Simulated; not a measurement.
The crystal is WSSe/WSSe (bilayer of trigonal-prismatic sheets).

The cell holds 6 atoms: 2 W, 2 S and 2 Se. Cell: a = 3.221 Å, b = 3.221 Å, c = 42.000 Å, α = 90.0°, β = 90.0°, γ = 120.0°. Regions: layer 1 (WSSe), 3 atoms (1 W, 1 S and 1 Se); layer 2 (WSSe), 3 atoms (1 W, 1 S and 1 Se). Vacuum lies along c.

```xyz
6
Lattice="3.2206 0.0000 0.0000 -1.6103 2.7891 0.0000 0.0000 0.0000 42.0000" Properties=species:S:1:pos:R:3
W     0.0000    1.8594   18.0231
S     1.6103    0.9297   19.5628
Se    1.6103    0.9297   16.3055
W     0.0000    0.0000   23.9762
S     0.0000    1.8594   22.4375
Se    0.0000    1.8594   25.6945
```

The structure was relaxed with PBE-D3(BJ). At the settings of the band run the largest force is still 0.13 eV/Å. The runs that relaxed it are not among those shown. Spin-orbit coupling is left out unless a run names it.

Gaps computed with an electronic-structure code without a self-energy: PBE 1.02 eV and PBE+SOC 0.91 eV.

What gap should G0W0 on PBE give (6×6×1 mesh, 556 empty bands, screening to 75 eV, PAW set soft_1 files)?

About 1.50 eV: on its mesh the run moves the gap from 1.03 eV by +0.47 eV. Spin-orbit coupling is not in that value; its −0.11 eV at the PBE level would bring it to about 1.38 eV. Bands and cutoff are finite, so the gap is not at the basis limit. The miss can reach some tenths of an eV and take either sign; the mesh is an error of its own. The mesh in the plane is coarse for a sheet; gap and any exciton binding can still move on denser ones. The many-body steps are scalar-relativistic: spin-orbit coupling is not in them.

Run times and hardware (WSeS, 6 atoms, cutoff 420 eV), all on 4 threads of Arm Neoverse V1, shared host:

| run | level | k-mesh | empty bands | screening cutoff | frequencies | wall time |
| --- | --- | --- | --- | --- | --- | --- |
| SCF and bands | PBE | 9×9×1 | – | – | – | 15 s |
| G0W0 | PBE | 6×6×1 | 556 | 75 eV | contour deformation | 11 min |
| SCF and bands | PBE, spin-orbit | 9×9×1 | – | – | – | 66 s |

[Paths, hosts, dates, memory and timing lines, banners, echoed tables and standing remarks are left out of the program output.]

[Logs are printed without paths, hosts, clocks, repeated set-up lines and the standing remarks that a program may print on its own settings, such as how far it seeks lower states.]

[Runs of the session that timed out or met a known fault of the program may be left out.]

[Cells called generated may have been cut or substituted from an entry of the Crystallography Open Database or the Materials Project.]

[Hosts, paths, dates, database ids (printed as entryN), source tags and the programs' standing remarks are cut or masked in the printed files.]
